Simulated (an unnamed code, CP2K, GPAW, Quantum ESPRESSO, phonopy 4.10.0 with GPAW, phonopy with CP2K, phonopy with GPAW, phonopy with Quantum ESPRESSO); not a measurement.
# VInS3 (Pm-3m): modes at Γ in several programs, part 3 of 3

Aim: the zone-centre modes of VInS3 (Pm-3m) from the forces on displaced atoms, in more than one program.

Quantum ESPRESSO 7.5; DFT LDA, plane waves, GBRV ultrasoft pseudopotentials (first level; the others are named where they enter).

So far, highest optical zone-centre mode (no LO-TO term) (cm⁻¹): step 5 (from forces to phonons, Quantum ESPRESSO LDA (own cell)) 353; step 8 (from forces to phonons, GPAW LDA (own cell)) 348; step 12 (from forces to phonons, CP2K LDA DZVP-MOLOPT-SR-GTH (own cell)) 352.

The structure was built from a prototype and need not be the compound's stable phase.

## (14) Displaced cells, GPAW LDA dzp

Atomic orbitals (dzp) on a grid make a smaller and less complete basis than plane waves.

This step: DFT LDA, scalar-relativistic, numerical atomic orbitals (dzp), GPAW PAW setups (GPAW 26.7.0).

Input file forces.py:

```python
import os
import numpy as np
from ase.io import read, write
from gpaw import GPAW, FermiDirac
from glob import glob
from ase.parallel import parprint, world

def calculator(label):
    return GPAW(mode='lcao', basis='dzp', h=0.14, xc='LDA', kpts={'size': (8, 8, 8), 'gamma': True},
                occupations=FermiDirac(0.1), convergence={'density': 1e-7}, maxiter=200, txt=label + '.txt')

forces = []
for name in sorted(glob('POSCAR-*')):
    atoms = read(name, format='vasp')
    atoms.calc = calculator(name.replace('POSCAR', 'disp'))
    forces.append(atoms.get_forces())
    parprint(name, 'energy', round(atoms.get_potential_energy(), 6), 'eV  largest force', round(float(abs(forces[-1]).max()), 5), 'eV/A', flush=True)
if world.rank == 0:
    np.save('forces.npy', np.array(forces))
```

Input file POSCAR:

```
In V  S 
 1.0000000000000000
     4.5404049999999971    0.0000000000000000    0.0000000000000000
     0.0000000000000000    4.5404049999999971    0.0000000000000000
     0.0000000000000000    0.0000000000000000    4.5404049999999971
 In  V   S  
   1   1   3
Direct
  0.0000000000000000  0.0000000000000000  0.0000000000000000
  0.4999999999999999  0.4999999999999999  0.4999999999999999
  0.4999999999999999  0.4999999999999999  0.0000000000000000
  0.4999999999999999  0.0000000000000000  0.4999999999999999
  0.0000000000000000  0.4999999999999999  0.4999999999999999
```

Input file displace.py:

```python
import phonopy
from phonopy.interface.calculator import read_crystal_structure, write_supercells_with_displacements

cell, info = read_crystal_structure('POSCAR', interface_mode='vasp')
ph = phonopy.Phonopy(cell, supercell_matrix=[1, 1, 1], primitive_matrix='P')
ph.generate_displacements(distance=0.02)
write_supercells_with_displacements('vasp', ph.supercell, ph.supercells_with_displacements)
ph.save('phonopy_disp.yaml')
print(len(ph.supercells_with_displacements), 'displaced supercells of', len(ph.supercell), 'atoms')
```

Launch:

```console
> python displace.py
> mpirun -n 4 gpaw python forces.py
```

The log of the run:

```text
POSCAR-001 energy -27.877206 eV  largest force 0.0166 eV/A
POSCAR-002 energy -27.876305 eV  largest force 0.13438 eV/A
POSCAR-003 energy -27.87556 eV  largest force 0.18975 eV/A
```

Worked out from the results:

| Property | Result |
| --- | --- |
| net force left over, by displaced cell | 0.00927, 0.00184, 0.00769 eV/Å |

The largest force components lie between 0.017 and 0.19 eV/Å. The forces don't sum to zero: up to 0.0093 eV/Å is left over, a ripple of the grid that the frequencies inherit.

## (15) Force constants by phonopy, GPAW LDA dzp

Input file phonons.py:

```python
import numpy as np
import phonopy

ph = phonopy.load('phonopy_disp.yaml', produce_fc=False, is_nac=False)
f = np.load('forces.npy')
ph.forces = f - f.mean(axis=1, keepdims=True)
ph.produce_force_constants()
ph.symmetrize_force_constants()
ph.run_qpoints([[0, 0, 0]])
print('THz', np.round(ph.qpoints.frequencies[0], 3))
ph.set_irreps([0, 0, 0], degeneracy_tolerance=0.05)
ph.show_irreps()
```

Launch:

```console
> python phonons.py
```

The log of the run:

```text
THz [-2.082 -2.082 -2.082 -0.    -0.     0.     1.574  1.574  1.574  2.83
  2.83   2.83  11.426 11.426 11.426]

-------------------------------
  Irreducible representations
-------------------------------
q-point: [0. 0. 0.]
Point group: m-3m
Point group at q-point: m-3m

Original rotation matrices:

     1         2         3         4         5         6
 --------  --------  --------  --------  --------  --------
  1  0  0  -1  0  0   0 -1  0   0  1  0  -1  0  0   1  0  0
  0  1  0   0 -1  0   1  0  0  -1  0  0   0 -1  0   0  1  0
  0  0  1   0  0 -1   0  0  1   0  0 -1   0  0  1   0  0 -1

     7         8         9        10        11        12
 --------  --------  --------  --------  --------  --------
[...]
13        14        15        16        17        18
 --------  --------  --------  --------  --------  --------
[...]
37        38        39        40        41        42
[...]
43        44        45        46        47        48
[...]
Transformation matrix:

 1.000  0.000  0.000
 0.000  1.000  0.000
[...]
C2        sgd       C3        S6        C4        S4
[...]
C3        S6        C2        sgd       C3        S6
[...]
C4        S4        C3        S6        C4        S4
[...]
C3        S6        C2        sgd       C3        S6
 --------  --------  --------  --------  --------  --------
[...]
C2        sgd       C3        S6        C4        S4
 --------  --------  --------  --------  --------  --------
[...]
0  0 -1   0  0  1   0  0 -1   0  0  1   0  0 -1   0  0  1
  0 -1  0   0  1  0  -1  0  0   1  0  0   0  1  0   0 -1  0

Character table:

  1 (  -2.082): T1u
    ( 3,   0.0) ( 3, 180.0) ( 1,   0.0) ( 1, 180.0) ( 1, 180.0) ( 1,   0.0)
    ( 1,   0.0) ( 1, 180.0) ( 1, 180.0) ( 1,   0.0) ( 1, 180.0) ( 1,   0.0)
    ( 1, 180.0) ( 1,   0.0) ( 1, 180.0) ( 1,   0.0) ( 0,   0.0) ( 0,   0.0)
[...]
4 (  -0.000): T1u
[...]
7 (   1.574): T1u
[...]
10 (   2.830): T2u
[...]
13 (  11.426): T1u
[...]
( 0,   0.0) ( 0,   0.0) ( 1, 180.0) ( 1,   0.0) ( 0,   0.0) ( 0,   0.0)
    ( 1, 180.0) ( 1,   0.0) ( 0,   0.0) ( 0,   0.0) ( 1,   0.0) ( 1, 180.0)
```

Worked out from the results:

| Item | Value |
| --- | --- |
| highest optical zone-centre mode (no LO-TO term) | 381.1 cm⁻¹ |
| lowest optical zone-centre mode | -69.45 cm⁻¹ |

No LO-TO term; unit eigenvectors of the mass-weighted matrix. Modes at Γ, with each element's share of the kinetic energy (negative means imaginary):

| mode | frequency (cm⁻¹) | symmetry | In % | V % | S % |
| --- | --- | --- | --- | --- | --- |
| 1 | -69.5 | T1u | 22 | 10 | 67 |
| 2 | -69.5 | T1u | 22 | 10 | 67 |
| 3 | -69.5 | T1u | 22 | 10 | 67 |
| 4 | 0.0 | T1u | 44 | 19 | 37 |
| 5 | 0.0 | T1u | 44 | 19 | 37 |
| 6 | 0.0 | T1u | 44 | 19 | 37 |
| 7 | 52.5 | T1u | 34 | 57 | 9 |
| 8 | 52.5 | T1u | 34 | 57 | 9 |
| 9 | 52.5 | T1u | 34 | 57 | 9 |
| 10 | 94.4 | T2u | 0 | 0 | 100 |
| 11 | 94.4 | T2u | 0 | 0 | 100 |
| 12 | 94.4 | T2u | 0 | 0 | 100 |
| 13 | 381.1 | T1u | 0 | 13 | 87 |
| 14 | 381.1 | T1u | 0 | 13 | 87 |
| 15 | 381.1 | T1u | 0 | 13 | 87 |

The highest optical mode goes from 353 cm⁻¹ in the first level to 381 cm⁻¹ in the same cell.

## (16) Side by side: Quantum ESPRESSO LDA GBRV ultrasoft 40 (own cell) and GPAW LDA dzp

Worked out from the results:

```yaml
root_mean_square_difference: 20.23 cm⁻¹
largest_difference: 28.21 cm⁻¹
```

Optical modes, paired by symmetry label. Frequencies side by side, by row:

| q (reciprocal lattice) | mode | Quantum ESPRESSO LDA GBRV ultrasoft 40 (own cell) (cm⁻¹) | GPAW LDA dzp (cm⁻¹) |
| --- | --- | --- | --- |
| 0 0 0 | 1 | -73.26 | -69.45 |
| 0 0 0 | 2 | -73.26 | -69.45 |
| 0 0 0 | 3 | -73.26 | -69.45 |
| 0 0 0 | 7 | 61.66 | 52.51 |
| 0 0 0 | 8 | 61.66 | 52.51 |
| 0 0 0 | 9 | 61.66 | 52.51 |
| 0 0 0 | 10 | 67.16 | 94.41 |
| 0 0 0 | 11 | 67.16 | 94.41 |
| 0 0 0 | 12 | 67.16 | 94.41 |
| 0 0 0 | 13 | 352.9 | 381.1 |
| 0 0 0 | 14 | 352.9 | 381.1 |
| 0 0 0 | 15 | 352.9 | 381.1 |

The largest difference on the solved modes is 28.2 cm⁻¹, 8.0 % of the first level's highest frequency, on a mode that goes from 353 to 381 cm⁻¹.

## (17) All levels side by side

Results are set side by side.

Optical modes at the zone centre, no LO-TO term. Levels:

| level | volume (Å³/atom) | highest (cm⁻¹) | median (cm⁻¹) | lowest optical (cm⁻¹) | imaginary modes |
| --- | --- | --- | --- | --- | --- |
| Quantum ESPRESSO LDA GBRV ultrasoft 40 (own cell) | 18.72 | 352.9 | 64.4 | -73.3 | 3 |
| GPAW LDA 600 (own cell) | 18.74 | 347.7 | 61.6 | -78.8 | 3 |
| CP2K LDA DZVP-MOLOPT-SR-GTH 800 (own cell) | 18.86 | 352 | 71.2 | -69.1 | 3 |
| GPAW LDA dzp | 18.72 | 381.1 | 73.5 | -69.5 | 3 |

The highest mode spans 347.7 to 381.1 cm⁻¹ over the rows.

## (18) Outcome

- space group after relaxation: Pm-3m
- highest and lowest optical mode, Quantum ESPRESSO LDA GBRV ultrasoft 40 (own cell): 353 and -73 cm⁻¹
- highest and lowest optical mode, GPAW LDA 600 (own cell): 348 and -79 cm⁻¹
- highest and lowest optical mode, CP2K LDA DZVP-MOLOPT-SR-GTH 800 (own cell): 352 and -69 cm⁻¹
- highest and lowest optical mode, GPAW LDA dzp: 381 and -70 cm⁻¹
- highest optical zone-centre mode (no LO-TO term) (first level): 352.9 cm⁻¹

**Reading.** With Quantum ESPRESSO LDA the optical modes of VInS3 at the zone centre run from 73i to 353 cm⁻¹, so the structure is a saddle point at this level. In the first level's cell, GPAW LDA dzp misses Quantum ESPRESSO LDA GBRV ultrasoft 40 by 5.7 % of its highest frequency (root mean square). Each in its own relaxed cell, GPAW LDA 600 misses Quantum ESPRESSO LDA GBRV ultrasoft 40 by 1.2 %, and CP2K LDA DZVP-MOLOPT-SR-GTH 800, the farthest, misses it by 1.6 % of its highest frequency (root mean square). Of the further levels GPAW LDA 600 (own cell) and CP2K LDA DZVP-MOLOPT-SR-GTH 800 (own cell) stand closest, 2.5 % apart by the same measure. Imaginary modes count as negative numbers here; near zero a small change of the force constants moves a frequency far, so these shares overstate differences in soft modes and another measure could rank the levels otherwise. The forces of GPAW LDA dzp don't sum to zero, a ripple of the grid, which takes part in the differences above. Every level has imaginary modes at the zone centre, so this structure is a saddle point. These are harmonic frequencies at zero temperature: anharmonic shifts and linewidths and thermal expansion are left out. In a metal the frequencies hang on the k mesh and the smearing, most of all near Kohn anomalies. The runs are without spin polarisation, although the cell has an odd electron count or an open d or f shell, so a magnetic state was not tested. The unnamed code's run uses PAW files made for PBE under another functional. The structure is a hypothetical one, built on a prototype. The electrons are smeared by 0.0999611 and 0.1 eV in the forces, which acts like an electron temperature; in a metal or semimetal, modes can move by several per cent with it and with the k mesh.

[Host names and launcher messages were left out of these logs when they were recorded.]

[Logs are printed without paths, hosts, clocks, repeated set-up lines and the standing remarks that a program may print on its own settings, such as how far it seeks lower states.]

[Hosts, paths, dates, database ids (printed as entryN), source tags and the programs' standing remarks are cut or masked in the printed files.]
